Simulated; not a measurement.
Records of electronic-structure calculations.

```xyz
5
Lattice="5.648 0.000 0.000 0.000 5.648 0.000 0.000 0.000 5.648" Properties=species:S:1:pos:R:3 pbc="T T T" subject="LiBiCl3, from a guessed structure to a relaxed one" method="DFT, PBE, plane-wave PAW, files of the set soft_1, scalar-relativistic, no spin, cell and ions relaxed at zero pressure; PAW set soft_1 (and 1 further level or step)" program="unnamed code" settings_of_one_run="cutoff 420 eV, 5×5×5 k-mesh, Fermi-Dirac occupations, smearing width 0.05 eV, PAW set soft 1" cost="2 runs, 7.8 s in all on 4 threads of Arm Neoverse V2, shared host (the runs of this entry)" notes="This run has no spin polarisation although its electron count is odd. Bands cross the Fermi level, so it is a metal or semimetal at this level. The electron count is odd, which forces that without spin polarisation or a larger cell. Spin-orbit coupling is left out, which can matter for elements this heavy." space_group_relaxed="Pm-3m" conventional_cell="a = 5.648, b = 5.648, c = 5.648 Å; α = 90.0°, β = 90.0°, γ = 90.0°" volume_per_atom="36.04 Å³ (guess 26.42)"
Bi    2.824    2.824    2.824
Cl    0.000    2.824    2.824
Cl    2.824    0.000    2.824
Cl    2.824    2.824    0.000
Li    0.000    0.000    0.000
```

[Logs are printed without paths, hosts, clocks, repeated set-up lines and the standing remarks that a program may print on its own settings, such as how far it seeks lower states.]

[Hosts, paths, dates, database ids (printed as entryN), source tags and the programs' standing remarks are cut or masked in the printed files.]
